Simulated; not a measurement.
**1T-TiSTe bilayer (AA) in a perpendicular field**

What dipole does a perpendicular field induce in the 1T-TiSTe bilayer (AA)? A positive field points along +c.

Method: plane-wave DFT, r2SCAN-D4, built-in PAW.

### 1. Starting point

The cell holds 6 atoms: 2 Te, 2 Ti and 2 S. Its edges and angles: a = 3.580 Å, b = 3.580 Å, c = 50.793 Å, α = 90.0°, β = 90.0°, γ = 120.0°. Regions: layer 1: 1T-TiSTe, 3 atoms (1 Te, 1 Ti and 1 S); layer 2: 1T-TiSTe, 3 atoms (1 Te, 1 Ti and 1 S). Vacuum lies along c.

### 2. Relaxing the slab

The starting cell is a guess, so the in-plane lattice and the atoms are relaxed first, with the slab cut off from its images along the normal.

input.yaml

```yaml
crystal:
  lattice:
    - [3.58, 0.0, 0.0]
    - [-1.79, 3.1003709455, 0.0]
    - [0.0, 0.0, 50.793498658]
  atoms:
    - { symbol: Te, position: [0.6666666667, 0.3333333333, 0.4026105809] }
    - { symbol: Ti, position: [0.0, 0.0, 0.4409556927] }
    - { symbol: S, position: [0.3333333333, 0.6666666667, 0.4689920946] }
    - { symbol: Te, position: [0.6666666667, 0.3333333333, 0.5310079054] }
    - { symbol: Ti, position: [0.0, 0.0, 0.5693530171] }
    - { symbol: S, position: [0.3333333333, 0.6666666667, 0.5973894191] }
  periodic: [true, true, false]
kpoints:
  mp_grid: { grid: [12, 12, 1] }
hamiltonian:
  xc: r2scan
  dispersion: d4
scf:
  occupations: { method: fermi_dirac, width: 0.05 }
  convergence: { dr2_threshold: 1.0e-09 }
relax:
  f_tol: 0.004
  max_steps: 90
  cell: {}
output:
  write_potential: true
  write_density: true
  volumetric_format: npy
```

On the command line:

```bash
dft run input.yaml --threads 4 --pin off --max-ram 12288MiB --backend cpu --events-out ev --progress --plain --runs-dir out
```

Numbers of over 12 decimals in the logs are rounded to 6 here.

Output:

```text
Warning: relax.cell: scf.convergence.dr2_threshold = 1e-9 eV is looser than the 1.51610371709e-10 eV advised for a relaxation that steers and ends on the stress (1e-10 eV for each atom of the cell: 6, times the square of relax.cell.stress_2d_tol = 0.05 N/m over 19.9 Å (the atoms' height at the walk's start and 5 Å past either face), 2.513e-2 GPa, over a crystal's default 0.05). What an SCF threshold leaves in a stress goes as its square root, and in the free energy as the threshold itself, and one threshold admits the most on a small cell: [figures from the program's tests cut] Set scf.convergence.dr2_threshold to 1.51610371709e-10 eV or tighter. [rest of the remark cut]
Engine: dft, x86_64-unknown-linux-gnu
Pseudopotentials: kind: paw
Pseudopotential: Te, paw, valence charge 16, recommended cutoff 500 eV (meta_gga), Te.paw
Pseudopotential: Ti, paw, valence charge 12, recommended cutoff 500 eV (meta_gga), Ti.paw
Pseudopotential: S, paw, valence charge 6, recommended cutoff 500 eV (meta_gga), S.paw
Functional definition: r2SCAN
  parameter k0 = 0.174
  parameter k1 = 0.065
  parameter a1 = 4.9479
  exchange = r2scan_x(k0 = k0, k1 = k1, a1 = a1)
  correlation = r2scan_c
Crystal: 6 atoms, lattice volume = 563.774 Å³
Basis set: ecut = 500 eV, 14489 PW (Γ), exchange–correlation on 108×108×1500 points (64 copies of the dense FFT grid, shifted against one another)
Bands: 41, of which v1, the nominal top of the filled ones, is band 34 counted from 1 (33 counted from 0)
Symmetry: 6 space group operations
Space group: P3m1 (ITA 156), of the structure as read, at distance tolerance 8.3e-5 Å
k-points: 19 of 144 (time reversal used)
Non-local potential: Te, projectors of the file, l = 0: 2, l = 1: 2, l = 2: 2, l = 3: 2
Non-local potential: Ti, projectors of the file, l = 0: 3, l = 1: 2, l = 2: 3, l = 3: 1
Non-local potential: S, projectors of the file, l = 0: 2, l = 1: 2, l = 2: 2
PAW form: soft (Blöchl's): semilocal exchange-correlation on the pseudo side does not see the compensation charge
PAW frozen core: Te, regenerated for the run's functional (the file was generated under x = pbe(κ = 0.804, μ = 0.219515), c = pbe(β = 0.066725))
PAW frozen core: Ti, regenerated for the run's functional (the file was generated under x = pbe(κ = 0.804, μ = 0.219515), c = pbe(β = 0.066725))
PAW frozen core: S, regenerated for the run's functional (the file was generated under x = pbe(κ = 0.804, μ = 0.219515), c = pbe(β = 0.066725))
PAW one-centre angular grid: Te, 590 points (default); XC on 160 Gauss nodes
PAW one-centre angular grid: Ti, 590 points (default); XC on 160 Gauss nodes
PAW one-centre angular grid: S, 302 points (default); XC on 160 Gauss nodes
Initial density: superposition of atomic densities (neutral atoms: chi_scale 0, normalization atom), corrected by the library's trained network
Initial wavefunctions: pseudopotential atomic-orbital guess
Functional: x = r2scan, c = r2scan; τ floored in thin density (d = 2e-4 eV/Å³)
SCF iter   1: F=—  HF=-20817.418963 eV  |F-HF|=—  |Δ(HF+E_count)|=         —  Δρ=1.09e-2  dr2=7.02e0  dr2_τ=5.93e-2  ethr=1.77e-3  ⟨swp⟩=13.3  Hψ=4645  notcnv=0
preconditioner: auto → LDOS  [metal: Δε(μ)=0.024 eV  Ē_g=6.744 eV  σ=0.050 eV  W_gap=0.12  n_scr=30 (ndim 8)  ℏωp=8.8 eV  f_vac=0.729  D(μ)=2.74/eV (n_scr^D=14)  β→1.0]
SCF iter   2: F=—  HF=-20817.545481 eV  |F-HF|=—  |Δ(HF+E_count)|=   1.27e-1  Δρ=1.61e-2  dr2=8.68e0  dr2_τ=1.26e-1  ethr=1.77e-3  ⟨swp⟩=4.2  Hψ=1726  notcnv=0
SCF iter   3: F=—  HF=-20817.254267 eV  |F-HF|=—  |Δ(HF+E_count)|=   2.91e-1  Δρ=3.18e-3  dr2=1.87e-1  dr2_τ=2.67e-3  ethr=1.77e-3  ⟨swp⟩=4.5  Hψ=1914  notcnv=0  defer=1
SCF iter   4: F=—  HF=-20817.247295 eV  |F-HF|=—  |Δ(HF+E_count)|=   6.97e-3  Δρ=1.60e-3  dr2=8.39e-2  dr2_τ=1.35e-3  ethr=2.75e-4  ⟨swp⟩=4.9  Hψ=1544  notcnv=0  defer=1
SCF iter   5: F=—  HF=-20817.241386 eV  |F-HF|=—  |Δ(HF+E_count)|=   5.91e-3  Δρ=6.53e-4  dr2=1.99e-2  dr2_τ=9.16e-5  ethr=1.23e-4  ⟨swp⟩=3.8  Hψ=1323  notcnv=0
SCF iter   6: F=—  HF=-20817.241064 eV  |F-HF|=—  |Δ(HF+E_count)|=   3.21e-4  Δρ=4.07e-4  dr2=7.51e-3  dr2_τ=2.96e-5  ethr=2.92e-5  ⟨swp⟩=2.0  Hψ=1020  notcnv=0
SCF iter   7: F=—  HF=-20817.240923 eV  |F-HF|=—  |Δ(HF+E_count)|=   1.42e-4  Δρ=6.13e-5  dr2=1.68e-4  dr2_τ=6.68e-7  ethr=1.10e-5  ⟨swp⟩=2.0  Hψ=1026  notcnv=0
SCF iter   8: F=—  HF=-20817.240923 eV  |F-HF|=—  |Δ(HF+E_count)|=   7.06e-7  Δρ=1.51e-5  dr2=6.47e-6  dr2_τ=1.42e-7  ethr=2.48e-7  ⟨swp⟩=2.5  Hψ=1314  notcnv=0
SCF iter   9: F=—  HF=-20817.240914 eV  |F-HF|=—  |Δ(HF+E_count)|=   9.76e-6  Δρ=7.13e-6  dr2=5.44e-7  dr2_τ=1.53e-8  ethr=9.51e-9  ⟨swp⟩=2.9  Hψ=1449  notcnv=0
SCF iter  10: F=—  HF=-20817.240885 eV  |F-HF|=—  |Δ(HF+E_count)|=   2.90e-5  Δρ=2.92e-6  dr2=2.43e-7  dr2_τ=1.33e-9  ethr=8.00e-10  ⟨swp⟩=2.7  Hψ=1276  notcnv=0
SCF iter  11: F=—  HF=-20817.240885 eV  |F-HF|=—  |Δ(HF+E_count)|=   2.03e-8  Δρ=5.71e-7  dr2=1.28e-9  dr2_τ=7.45e-11  ethr=3.58e-10  ⟨swp⟩=1.8  Hψ=975  notcnv=0
SCF iter  12: F=-20817.240885 eV  HF=-20817.240885 eV  |F-HF|=1.14e-9  |Δ(HF+E_count)|=   4.14e-9  Δρ=2.71e-7  dr2=8.06e-10  dr2_τ=3.45e-11  ethr=1.47e-12  ⟨swp⟩=12.7  Hψ=6200  notcnv=0
SCF 1 converged in 12 iterations: F = -20817.240885 eV  dr2 = 8.06e-10
  greatest PAW one-centre occupation: 1.000 electrons in one spin orbital (limit 2), on the Ti atom at site 1 (counted from 0), in its partial waves of l = 1
relax step   1: F+E_penalty+E_count = -20817.24088453 eV  Δ(F+E_penalty+E_count) = +0.000e0 eV  max|allowed force component| = 1.763e0 eV/Å  Δτ_max = 0.0000 Å  P = -5.104 N/m  Ω = 563.774 Å³  fix = [c, alpha, beta]  reactions: c +0.000 N/m  (12 SCF iters, accepted)
Crystal: 6 atoms, lattice volume = 566.432 Å³
Basis set: ecut = 500 eV, 14585 PW (Γ), exchange–correlation on 108×108×1500 points (64 copies of the dense FFT grid, shifted against one another)
Initial density: handed on by an earlier stage of this run
Initial wavefunctions: those handed on with the density
iter 1 solved again at ethr=1.53e-3 eV; its pass at ethr=3.10e-3 eV (dr2=1.04e0 eV) is discarded
SCF iter   1: F=—  HF=-20816.980731 eV  |F-HF|=—  |Δ(HF+E_count)|=         —  Δρ=8.28e-3  dr2=1.04e0  dr2_τ=8.65e-1  ethr=1.53e-3  ⟨swp⟩=1.6  Hψ=4999  notcnv=0
preconditioner: auto → LDOS  [insulator: Δε(μ)=0.178 eV  Ē_g=6.653 eV  σ=0.050 eV  W_gap=0.64  n_scr=30 (ndim 8)  ℏωp=8.8 eV  f_vac=0.737  D(μ)=1.13/eV (n_scr^D=8)  ε∞_Penn≈2.8  β→1.0]
SCF iter   2: F=—  HF=-20818.406756 eV  |F-HF|=—  |Δ(HF+E_count)|=    1.43e0  Δρ=1.87e-2  dr2=5.89e0  dr2_τ=1.37e-1  ethr=1.53e-3  ⟨swp⟩=5.4  Hψ=1879  notcnv=0  defer=2  recentre
[...]
SCF iter  11: F=—  HF=-20817.665315 eV  |F-HF|=—  |Δ(HF+E_count)|=   3.28e-9  Δρ=3.32e-7  dr2=1.40e-9  dr2_τ=2.29e-11  ethr=3.17e-11  ⟨swp⟩=2.4  Hψ=1281  notcnv=0
SCF iter  12: F=-20817.665315 eV  HF=-20817.665315 eV  |F-HF|=7.35e-10  |Δ(HF+E_count)|=   1.14e-9  Δρ=8.16e-8  dr2=6.65e-11  dr2_τ=2.67e-12  ethr=1.47e-12  ⟨swp⟩=11.6  Hψ=5724  notcnv=0
SCF 3 converged in 12 iterations: F = -20817.665315 eV  dr2 = 6.65e-11
relax step   3: F+E_penalty+E_count = -20817.66531548 eV  Δ(F+E_penalty+E_count) = -7.371e-2 eV  max|allowed force component| = 1.297e-1 eV/Å  Δτ_max = 0.1723 Å  P = +0.374 N/m  Ω = 564.793 Å³  energy of the carried Pulay correction = -5.793e-5 eV  fix = [c, alpha, beta]  reactions: c +0.000 N/m  (12 SCF iters, accepted)
[...]
relax step   4: F+E_penalty+E_count = -20817.66765827 eV  Δ(F+E_penalty+E_count) = -2.343e-3 eV  max|allowed force component| = 6.654e-2 eV/Å  Δτ_max = 0.0885 Å  P = +0.015 N/m  Ω = 566.867 Å³  energy of the carried Pulay correction = -1.756e-4 eV  fix = [c, alpha, beta]  reactions: c +0.000 N/m  (11 SCF iters, accepted)
[...]
relax step   5: F+E_penalty+E_count = -20817.66923944 eV  Δ(F+E_penalty+E_count) = -1.581e-3 eV  max|allowed force component| = 1.451e-2 eV/Å  Δτ_max = 0.0398 Å  P = +0.097 N/m  Ω = 567.702 Å³  energy of the carried Pulay correction = -2.228e-4 eV  fix = [c, alpha, beta]  reactions: c +0.000 N/m  (11 SCF iters, accepted)
[...]
relax step   6: F+E_penalty+E_count = -20817.66930682 eV  Δ(F+E_penalty+E_count) = -6.738e-5 eV  max|allowed force component| = 1.684e-3 eV/Å  Δτ_max = 0.0073 Å  P = +0.017 N/m  Ω = 568.325 Å³  energy of the carried Pulay correction = -2.579e-4 eV  fix = [c, alpha, beta]  reactions: c +0.000 N/m  (9 SCF iters, accepted)
Initial wavefunctions: pseudopotential atomic-orbital guess (no wavefunctions were taken with the density)
iter 1 solved again at ethr=1.19e-6 eV; its pass at ethr=3.10e-3 eV (dr2=8.11e-4 eV) is discarded
SCF iter   1: F=—  HF=-20817.669375 eV  |F-HF|=—  |Δ(HF+E_count)|=         —  Δρ=1.55e-5  dr2=6.29e-8  dr2_τ=2.28e-7  ethr=1.19e-6  ⟨swp⟩=5.1  Hψ=7355  notcnv=0
eigensolver tolerance schedule: the retry pair's looser diagonalisation over-reported the residual by 12909.57 of it (diagonalisation noise at an unbounded share of the residual, at the tolerance the schedule requests for it); recorded, not acted on — ethr = c·dr2/N_el stays at c = 1.0e-1
preconditioner: auto → LDOS  [metal: Δε(μ)=0.101 eV  Ē_g=6.801 eV  σ=0.050 eV  W_gap=0.44  n_scr=30 (ndim 8)  ℏωp=8.8 eV  f_vac=0.737  D(μ)=1.54/eV (n_scr^D=10)  β→1.0]
SCF iter   2: F=—  HF=-20817.669567 eV  |F-HF|=—  |Δ(HF+E_count)|=   1.92e-4  Δρ=2.18e-6  dr2=8.18e-8  dr2_τ=1.79e-9  ethr=9.24e-11  ⟨swp⟩=6.4  Hψ=3136  notcnv=0
SCF iter   3: F=—  HF=-20817.669567 eV  |F-HF|=—  |Δ(HF+E_count)|=   5.61e-8  Δρ=2.01e-6  dr2=1.17e-7  dr2_τ=1.53e-9  ethr=9.24e-11  ⟨swp⟩=2.8  Hψ=1422  notcnv=0
SCF iter   4: F=—  HF=-20817.669567 eV  |F-HF|=—  |Δ(HF+E_count)|=   1.21e-8  Δρ=4.94e-7  dr2=4.87e-9  dr2_τ=1.34e-10  ethr=9.24e-11  ⟨swp⟩=2.9  Hψ=1075  notcnv=0
SCF iter   5: F=—  HF=-20817.669567 eV  |F-HF|=—  |Δ(HF+E_count)|=   9.47e-9  Δρ=3.03e-7  dr2=2.66e-9  dr2_τ=5.03e-11  ethr=7.15e-12  ⟨swp⟩=3.1  Hψ=1428  notcnv=0
SCF iter   6: F=-20817.669567 eV  HF=-20817.669567 eV  |F-HF|=4.95e-9  |Δ(HF+E_count)|=   2.19e-8  Δρ=1.45e-7  dr2=5.84e-10  dr2_τ=6.20e-12  ethr=1.47e-12  ⟨swp⟩=13.9  Hψ=6505  notcnv=0
SCF 7 converged in 6 iterations: F = -20817.669567 eV  dr2 = 5.84e-10
relax step   7: F+E_penalty+E_count = -20817.66956704 eV  Δ(F+E_penalty+E_count) = -2.602e-4 eV  max|allowed force component| = 1.679e-3 eV/Å  Δτ_max = 0.0000 Å  P = +0.017 N/m  Ω = 568.325 Å³  fix = [c, alpha, beta]  reactions: c +0.000 N/m  stress off target by 1.71e-2 N/m on what of the cell is left free  SCF on the basis re-selected at this cell (its energy is not comparable with the rows above)  (6 SCF iters)
basis re-selected at this cell: Δ(F+E_penalty+E_count) = -2.602e-4 eV, ΔP = +0.000 N/m vs the last step (what re-selecting the basis moved, of the pressure what is left beyond the Pulay correction that the steps carried, after the strain that the cell walked since its last selection, with what the two solves' SCF thresholds leave and, on support functions, any second-order correction that the steps lacked; it is no m [...]
WARN: The output density's exchange-correlation potential varies sharply where the density is thin. Do not read a vacuum level from v_tot or v_xc, or from such a field of the output density. On a cell that repeats whose density bears no net charge and no dipole along the vacuum's axis use v_es (v_loc + v_h of the components); under efield.dipole_correction with no amplitude use v_es + v_field, which holds any externa [...]
SCF converged after 6 iterations
Free energy (F): -20817.669567 eV
Harris-Foulkes:  -20817.669567 eV  (|F-HF|=4.95e-9)
Internal energy: -20817.655948 eV  (E = F + TS)
E sigma→0 (E₀):  -20817.662757 eV
Entropy (-TS):   -0.013619 eV (-2.270 meV/atom)
Fermi energy:    -4.967132 eV
--- Per-component energies (eV) ---
  E_band       = -1935.366728
  E_kinetic    = 1119.102811
  E_local      = -331613.648509  (includes V_loc(G=0)·N_el)
  E_nonlocal   = -550.927106
  E_hartree    = 165450.441165
  E_xc         = -601.457950
  E_vxc        = -680.305905  (∫ρ·V_xc dr)
  E_paw        = -12704.323621  (= ΣΔE_a)
  E_vpaw       = -1151.437528  (= ΣTr[D̂ρ^β])
  E_aug_tail   = 0.000111  (compensation charges beyond the density's cutoff)
  E_vtau       = 40.969005  (kinetic-family band-sum trace: ∫τ·v_τ [+ j·A + Jᵃ·Aᵃ] dr)
  E_ewald      = 158083.913152
  E_disp       = -0.599264  (pairwise vdW)
  E_core_change = -0.156737  (= ΣΔE_core)
  E_smearing   = -0.013619  (= −TS)
  E_closure    = 0.000000  (closes the sum)
  Σ components = -20817.669567   (vs F -20817.669567, Δ=0.00e0)
--- Forces (eV/Å), atoms counted from 1 ---
  atom   1  Te     0.00000000     0.00000000    -0.00000736
  atom   2  Ti     0.00000000    -0.00000000     0.00168075
  atom   3  S     -0.00000000    -0.00000000     0.00058110
  atom   4  Te     0.00000000     0.00000000    -0.00130402
  atom   5  Ti     0.00000000    -0.00000000    -0.00058600
  atom   6  S      0.00000000    -0.00000000    -0.00035540
  max |Σ_I F_I| component: 9.07e-6 eV/Å
--- 2D stress c σ (N/m, compression-positive) ---
        0.017079       0.000000       0.000000
        0.000000       0.017079      -0.000000
        0.000000      -0.000000       0.000000
  P = ½ c Tr σ = 0.0171 N/m
--- Band table (eV; the first three rows and the last of 19) ---
  k-point 0: bands = [... 30 lower, -4.8052, -4.8052, -4.7858, -4.7858, -4.2447, -4.2447, -4.1640, -4.1640, ... 3 higher]
  k-point 1: bands = [... 30 lower, -5.3154, -5.2594, -5.0866, -5.0462, -4.4302, -4.3937, -4.0030, -3.9418, ... 3 higher]
  k-point 2: bands = [... 30 lower, -6.3769, -6.2348, -5.4880, -5.4351, -4.5596, -4.5293, -3.7465, -3.6888, ... 3 higher]
  k-point 18: bands = [... 30 lower, -8.0079, -7.6585, -7.5432, -7.4644, -4.1057, -4.0569, -4.0502, -4.0124, ... 3 higher]
  the weakly bound empty levels are not read free of the cell's end (no_gap_told)
--- Relaxed structure (6 steps of the walk, 6 accepted, 1 SCFs on fresh bases) ---
  F+E_penalty+E_count = -20817.66956704 eV   max|allowed force component| = 1.679e-3 eV/Å   (the final SCF, on the basis selected at the relaxed cell)
  cell:  # Å, volume = 568.3246 Å³
    - [3.594420, 1.067302208694124e-18, 0]
    - [-1.797210, 3.112859, 0]
    - [0, 0, 50.793498658]
  atoms:
    - { symbol: Te, position: [0.666667, 0.333333, 0.406364] }
    - { symbol: Ti, position: [0, 0, 0.443114] }
    - { symbol: S, position: [0.333333, 0.666667, 0.466985] }
    - { symbol: Te, position: [0.666667, 0.333333, 0.532164] }
    - { symbol: Ti, position: [0, 0, 0.568989] }
    - { symbol: S, position: [0.333333, 0.666667, 0.592693] }
```

It took 2.5 min on 4 threads of Intel Xeon Platinum 8375C at 2.90GHz (Ice Lake), shared host; peak memory 2.1 GiB; 9.6 min of CPU time.

The steps of the relaxation:

| step | energy less that of the first step (eV) | largest force component (eV/Å) | volume (Å³) |
| --- | --- | --- | --- |
| 1 | 0.0000 | 1.7635 | 563.77 |
| 2 | -0.3507 | 0.8711 | 566.43 |
| 3 | -0.4244 | 0.1297 | 564.79 |
| 4 | -0.4268 | 0.0665 | 566.87 |
| 5 | -0.4284 | 0.0145 | 567.70 |
| 6 | -0.4284 | 0.0017 | 568.32 |
| 7* | -0.4287 | 0.0017 | 568.32 |

Relaxation steps marked * repeat the geometry before them on a plane-wave basis chosen anew for their cell, so energy and pressure can jump there.

Forces are held to the 6 operations that the run works with; a distortion that breaks them can't arise in this run.

| cell as run | before | after | change |
| --- | --- | --- | --- |
| a (Å) | 3.580 | 3.594 | +0.4 % |
| b (Å) | 3.580 | 3.594 | +0.4 % |

The atoms that moved most (Å, along periodic axes as changes of fractional coordinates times the final cell, across vacuum about the mean position):

| atom | dx | dy | dz | length |
| --- | --- | --- | --- | --- |
| S6 | 0.000 | 0.000 | -0.239 | 0.239 |
| Te1 | 0.000 | 0.000 | 0.191 | 0.191 |
| Ti2 | 0.000 | 0.000 | 0.110 | 0.110 |
| S3 | 0.000 | 0.000 | -0.102 | 0.102 |
| Te4 | 0.000 | 0.000 | 0.059 | 0.059 |
| Ti5 | 0.000 | 0.000 | -0.019 | 0.019 |

The relaxed structure:

```xyz
6
Lattice="3.5944 0.0000 0.0000 -1.7972 3.1129 0.0000 0.0000 0.0000 50.7935" Properties=species:S:1:pos:R:3
Te    1.7972    1.0376   20.6407
Ti    0.0000    0.0000   22.5073
S     0.0000    2.0752   23.7198
Te    1.7972    1.0376   27.0305
Ti    0.0000    0.0000   28.9009
S     0.0000    2.0752   30.1050
```

This step gave:

```
energy at zero smearing : -20817.6628 eV
```

The lattice constant a goes from 3.580 to 3.594 Å.

(Part 1 of 4 ends here.)

[Logs are printed without paths, hosts, clocks, repeated set-up lines and the standing remarks that a program may print on its own settings, such as how far it seeks lower states.]

[Hosts, paths, dates, database ids (printed as entryN), source tags and the programs' standing remarks are cut or masked in the printed files.]

[Maps of the electrostatic potential energy from the program leave out the sawtooth potential of an applied field or a dipole correction, so their vacuum need not be flat; planar profiles and work functions include it.]
